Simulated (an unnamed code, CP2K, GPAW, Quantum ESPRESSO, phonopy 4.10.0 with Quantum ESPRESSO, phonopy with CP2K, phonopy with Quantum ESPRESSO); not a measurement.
# Ca3Bi (Fm-3m): zone-centre modes from displaced atoms

Is this structure of Ca3Bi (Fm-3m) stable at the zone centre?

Main program and level: Quantum ESPRESSO 7.5; DFT LDA, scalar-relativistic, plane waves, JTH PAW pseudopotentials (first level).

Report form: the programs' logs are mostly left out.

The structure was built from a prototype and need not be the compound's stable phase.

**1. Set-up**

Symmetry: Fm-3m, No. 225, cubic system. The conventional cell has a = 8.448 Å, b = 8.448 Å, c = 8.448 Å, α = 90.00°, β = 90.00°, γ = 90.00°. Nearest to Bi lie 8 Ca at 3.66 Å. Nearest to Ca lie 8 Ca at 3.66 Å. Nearest to Ca lie 4 Ca at 3.66 Å and 4 Bi at 3.66 Å. Farther neighbours are not listed.

**2. A first look**

A cheap run with smearing and empty bands tells whether the crystal has a gap, which sets the smearing width and the k meshes later on.

This step: DFT LDA, scalar-relativistic, plane waves, PAW; PAW set soft_1 (unnamed code).

Input file input.yaml:

```yaml
crystal:
  lattice:
    - [-4.22390002, 0.0, 4.22390002]
    - [0.0, 4.22390002, 4.22390002]
    - [-4.22390002, 4.22390002, 0.0]
  atoms:
    - { symbol: Bi, position: [0.0, 0.0, 0.0] }
    - { symbol: Ca, position: [0.5, 0.5, 0.5] }
    - { symbol: Ca, position: [0.75, 0.75, 0.75] }
    - { symbol: Ca, position: [0.25, 0.25, 0.25] }
kpoints:
  mp_grid: { grid: [4, 4, 4] }
hamiltonian:
  xc: lda
  pseudopotentials: { kind: paw, paw: { folder: soft_1 }, xc_functional: pbe }
scf:
  occupations: { method: gaussian, width: 0.1 }
output:
  forces: true
  stress: true
  eigenvalues: true
```

Run with:

```sh
$ dft run input.yaml --threads 4 --pin off --max-ram 9216MiB --backend cpu --events-out ev --progress --plain --runs-dir out
```

Elapsed: 0.96 s, on 4 threads of Arm Neoverse V1, shared host; peak memory 0.33 GiB; 3.2 s of CPU time.

Numbers from this step:

| Quantity | Value |
| --- | --- |
| pressure | -3.655 GPa |
| volume per atom | 37.68 Å³ |
| gap on the k-mesh | 0 eV |

No gap opens on this mesh, so smearing is kept; the start stands at -3.7 GPa.

**3. The level's own cell, Quantum ESPRESSO LDA**

A level has its own equilibrium cell, which is sought here; levels that aren't relaxed below take the first one's cell. Plane waves with JTH PAW potentials: the basis doesn't move with the atoms and converges with the cutoff.

This step: DFT LDA, scalar-relativistic, plane waves, JTH PAW pseudopotentials (Quantum ESPRESSO 7.5).

Input file relax.py:

```python
import os
import numpy as np
from ase.io import read, write
from ase.calculators.espresso import Espresso, EspressoProfile
from ase.constraints import FixSymmetry
from ase.optimize import BFGS
from ase.filters import FrechetCellFilter

def calculator(label):
    return Espresso(profile=EspressoProfile(command='mpirun -n 4 pw.x -nk 4', pseudo_dir=os.path.abspath('pseudo')), directory=label,
                    pseudopotentials={'Bi': 'Bi.upf', 'Ca': 'Ca.upf'}, kpts=(10, 10, 10),
                    input_data=dict(ecutwfc=54.0, ecutrho=270.0, occupations='smearing', smearing='fd', degauss=0.00735, conv_thr=1e-10,
                                    mixing_beta=0.7, electron_maxstep=200, tprnfor=True, tstress=True, disk_io='none'))

atoms = read('POSCAR')
atoms.set_constraint(FixSymmetry(atoms, symprec=1e-3))
atoms.calc = calculator('relax')
opt = BFGS(FrechetCellFilter(atoms), trajectory='relax.traj')
if not opt.run(fmax=0.002, steps=80):
    raise RuntimeError('relaxation not converged')
print('cell', atoms.cell.cellpar().round(4), 'volume per atom', round(atoms.get_volume() / len(atoms), 4))
```

Input file POSCAR:

```
Bi Ca
 1.0000000000000000
    -4.2239000200000003    0.0000000000000000    4.2239000200000003
     0.0000000000000000    4.2239000200000003    4.2239000200000003
    -4.2239000200000003    4.2239000200000003    0.0000000000000000
 Bi  Ca 
   1   3
Direct
 -0.0000000000000000  0.0000000000000000 -0.0000000000000000
  0.5000000000000000  0.5000000000000000  0.5000000000000000
  0.7500000000000000  0.7500000000000000  0.7500000000000000
  0.2500000000000000  0.2500000000000000  0.2500000000000000
```

Run with:

```sh
$ python relax.py
```

Hardware: 4 MPI ranks.

Relaxation path:

| step | energy less that of the first step (eV) | volume (Å³) |
| --- | --- | --- |
| 1 | 0.0000 | 150.72 |
| 2 | -0.0308 | 149.31 |
| 3 | -0.3303 | 128.52 |
| 4 | -0.3424 | 122.20 |
| 5 | -0.3435 | 122.92 |

| conventional cell, symmetrised | before | after | change |
| --- | --- | --- | --- |
| a (Å) | 8.448 | 7.893 | -6.6 % |
| b (Å) | 8.448 | 7.893 | -6.6 % |
| c (Å) | 8.448 | 7.893 | -6.6 % |
| volume (Å³/atom) | 37.68 | 30.73 | -18.4 % |

The relaxed structure:

```xyz
4
Lattice="-3.9464 0.0000 3.9464 0.0000 3.9464 3.9464 -3.9464 3.9464 0.0000" Properties=species:S:1:pos:R:3 pbc="T T T"
Bi    0.0000    0.0000    0.0000
Ca   -3.9464    3.9464    3.9464
Ca   -5.9195    5.9195    5.9195
Ca   -1.9732    1.9732    1.9732
```

Worked out from the results:

```yaml
volume_per_atom: 30.73 Å³
```

The cutoff is raised for this step, since the stress converges more slowly than the forces and a low one would shrink the cell.

**4. Displaced cells, Quantum ESPRESSO LDA (own cell)**

At the zone centre all cells move alike, so single atoms of the unit cell are moved, by 0.02 Å along the few directions that symmetry leaves unlike.

Input file forces.py:

```python
import os
import numpy as np
from ase.io import read, write
from ase.calculators.espresso import Espresso, EspressoProfile
from glob import glob

def calculator(label):
    return Espresso(profile=EspressoProfile(command='mpirun -n 4 pw.x -nk 4', pseudo_dir=os.path.abspath('pseudo')), directory=label,
                    pseudopotentials={'Bi': 'Bi.upf', 'Ca': 'Ca.upf'}, kpts=(10, 10, 10),
                    input_data=dict(ecutwfc=40.0, ecutrho=200.0, occupations='smearing', smearing='fd', degauss=0.00735, conv_thr=1e-10,
                                    mixing_beta=0.7, electron_maxstep=200, tprnfor=True, tstress=False, disk_io='none'))

forces = []
for name in sorted(glob('POSCAR-*')):
    atoms = read(name, format='vasp')
    atoms.calc = calculator(name.replace('POSCAR', 'disp'))
    forces.append(atoms.get_forces())
    print(name, 'energy', round(atoms.get_potential_energy(), 6), 'eV  largest force', round(float(abs(forces[-1]).max()), 5), 'eV/A', flush=True)
np.save('forces.npy', np.array(forces))
```

Input file POSCAR:

```
Bi Ca
 1.0000000000000000
    -3.9463665999999979    0.0000000000000000    3.9463665999999979
     0.0000000000000000    3.9463665999999979    3.9463665999999984
    -3.9463665999999979    3.9463665999999979    0.0000000000000000
 Bi  Ca 
   1   3
Direct
 -0.0000000000000000  0.0000000000000000  0.0000000000000000
  0.5000000000000000  0.5000000000000000  0.5000000000000000
  0.7500000000000000  0.7500000000000000  0.7500000000000001
  0.2500000000000000  0.2500000000000000  0.2500000000000000
```

Input file displace.py:

```python
import phonopy
from phonopy.interface.calculator import read_crystal_structure, write_supercells_with_displacements

cell, info = read_crystal_structure('POSCAR', interface_mode='vasp')
ph = phonopy.Phonopy(cell, supercell_matrix=[1, 1, 1], primitive_matrix='P')
ph.generate_displacements(distance=0.02)
write_supercells_with_displacements('vasp', ph.supercell, ph.supercells_with_displacements)
ph.save('phonopy_disp.yaml')
print(len(ph.supercells_with_displacements), 'displaced supercells of', len(ph.supercell), 'atoms')
```

Run with:

```sh
$ python displace.py
$ python forces.py
```

The largest force components lie between 0.027 and 0.039 eV/Å. The forces are taken at 40 Ry, well under the cutoff of the relaxation, so they carry a larger basis error.

**5. From forces to phonons, Quantum ESPRESSO LDA (own cell)**

Forces over shifts give the constants, symmetry fills in the rest, and the drift of the forces is removed so that the acoustic modes vanish at Γ.

Input file phonons.py:

```python
import numpy as np
import phonopy

ph = phonopy.load('phonopy_disp.yaml', produce_fc=False, is_nac=False)
f = np.load('forces.npy')
ph.forces = f - f.mean(axis=1, keepdims=True)
ph.produce_force_constants()
ph.symmetrize_force_constants()
ph.run_qpoints([[0, 0, 0]])
print('THz', np.round(ph.qpoints.frequencies[0], 3))
ph.set_irreps([0, 0, 0], degeneracy_tolerance=0.05)
ph.show_irreps()
```

Run with:

```sh
$ python phonons.py
```

Worked out from the results:

```
highest optical zone-centre mode (no LO-TO term) : 177.5 cm⁻¹
lowest optical zone-centre mode                  : 77.94 cm⁻¹
```

No LO-TO term; unit eigenvectors of the mass-weighted matrix. The modes at Γ (shares of kinetic energy by element, %):

| mode | frequency (cm⁻¹) | symmetry | Bi % | Ca % |
| --- | --- | --- | --- | --- |
| 1 | 0.0 | T1u | 63 | 37 |
| 2 | 0.0 | T1u | 63 | 37 |
| 3 | 0.0 | T1u | 63 | 37 |
| 4 | 77.9 | T1u | 35 | 65 |
| 5 | 77.9 | T1u | 35 | 65 |
| 6 | 77.9 | T1u | 35 | 65 |
| 7 | 138.7 | T2g | 0 | 100 |
| 8 | 138.7 | T2g | 0 | 100 |
| 9 | 138.7 | T2g | 0 | 100 |
| 10 | 177.5 | T1u | 1 | 99 |
| 11 | 177.5 | T1u | 1 | 99 |
| 12 | 177.5 | T1u | 1 | 99 |

Displacements in mode 4 (77.9 cm⁻¹), the largest set to 1:
```
Bi1  0.00  0.02 -0.43
Ca2  0.00 -0.04  1.00
Ca3  0.00 -0.03  0.63
Ca4  0.00 -0.03  0.63
```

Displacements in mode 11 (177.5 cm⁻¹), the largest set to 1:
```
Bi1  0.00  0.00  0.07
Ca2  0.00 -0.01  1.00
Ca3  0.00  0.01 -0.67
Ca4  0.00  0.01 -0.67
```

The lowest optical mode at Γ lies at 78 cm⁻¹.

**6. Forces on displaced atoms, GPAW LDA szp(dzp)**

Atomic orbitals (szp(dzp)) on a grid make a smaller and less complete basis than plane waves.

This step: DFT LDA, scalar-relativistic, numerical atomic orbitals (szp(dzp)), GPAW PAW setups (GPAW 26.7.0).

Input file forces.py:

```python
import os
import numpy as np
from ase.io import read, write
from gpaw import GPAW, FermiDirac
from glob import glob
from ase.parallel import parprint, world

def calculator(label):
    return GPAW(mode='lcao', basis='szp(dzp)', h=0.14, xc='LDA', kpts={'size': (10, 10, 10), 'gamma': True},
                occupations=FermiDirac(0.1), convergence={'density': 1e-7}, maxiter=200, txt=label + '.txt')

forces = []
for name in sorted(glob('POSCAR-*')):
    atoms = read(name, format='vasp')
    atoms.calc = calculator(name.replace('POSCAR', 'disp'))
    forces.append(atoms.get_forces())
    parprint(name, 'energy', round(atoms.get_potential_energy(), 6), 'eV  largest force', round(float(abs(forces[-1]).max()), 5), 'eV/A', flush=True)
if world.rank == 0:
    np.save('forces.npy', np.array(forces))
```

POSCAR is that of step 4.

displace.py is that of step 4.

Run with:

```sh
$ python displace.py
$ mpirun -n 4 gpaw python forces.py
```

Hardware: 4 MPI ranks.

The run was cut off at its time limit.

The time allotted to this level ran out, so this level gives no phonons.

**7. Results**

| Quantity | Value |
| --- | --- |
| space group after relaxation | Fm-3m |
| highest optical zone-centre mode (no LO-TO term) (first level) | 177.5 cm⁻¹ |

In words: With Quantum ESPRESSO LDA the optical modes of Ca3Bi at the zone centre run from 78 to 178 cm⁻¹, so it is stable at Γ. Run on this crystal but set aside and not shown: CP2K GFN1-xTB (far from the first level; it missed the first level by 228 % in the root mean square). No phonons were obtained from GPAW LDA szp(dzp). These are harmonic frequencies at zero temperature: anharmonic shifts and linewidths and thermal expansion are left out. Spin-orbit coupling is left out, which can matter for the heavy elements here. In a metal the frequencies hang on the k mesh and the smearing, most of all near Kohn anomalies. The runs are without spin polarisation, although the cell has an odd electron count or an open d or f shell, so a magnetic state was not tested. The unnamed code's run uses PAW files made for PBE under another functional. The structure is a hypothetical one, built on a prototype.

[Host names and launcher messages were left out of these logs when they were recorded.]

[Logs are printed without paths, hosts, clocks, repeated set-up lines and the standing remarks that a program may print on its own settings, such as how far it seeks lower states.]

[Hosts, paths, dates, database ids (printed as entryN), source tags and the programs' standing remarks are cut or masked in the printed files.]
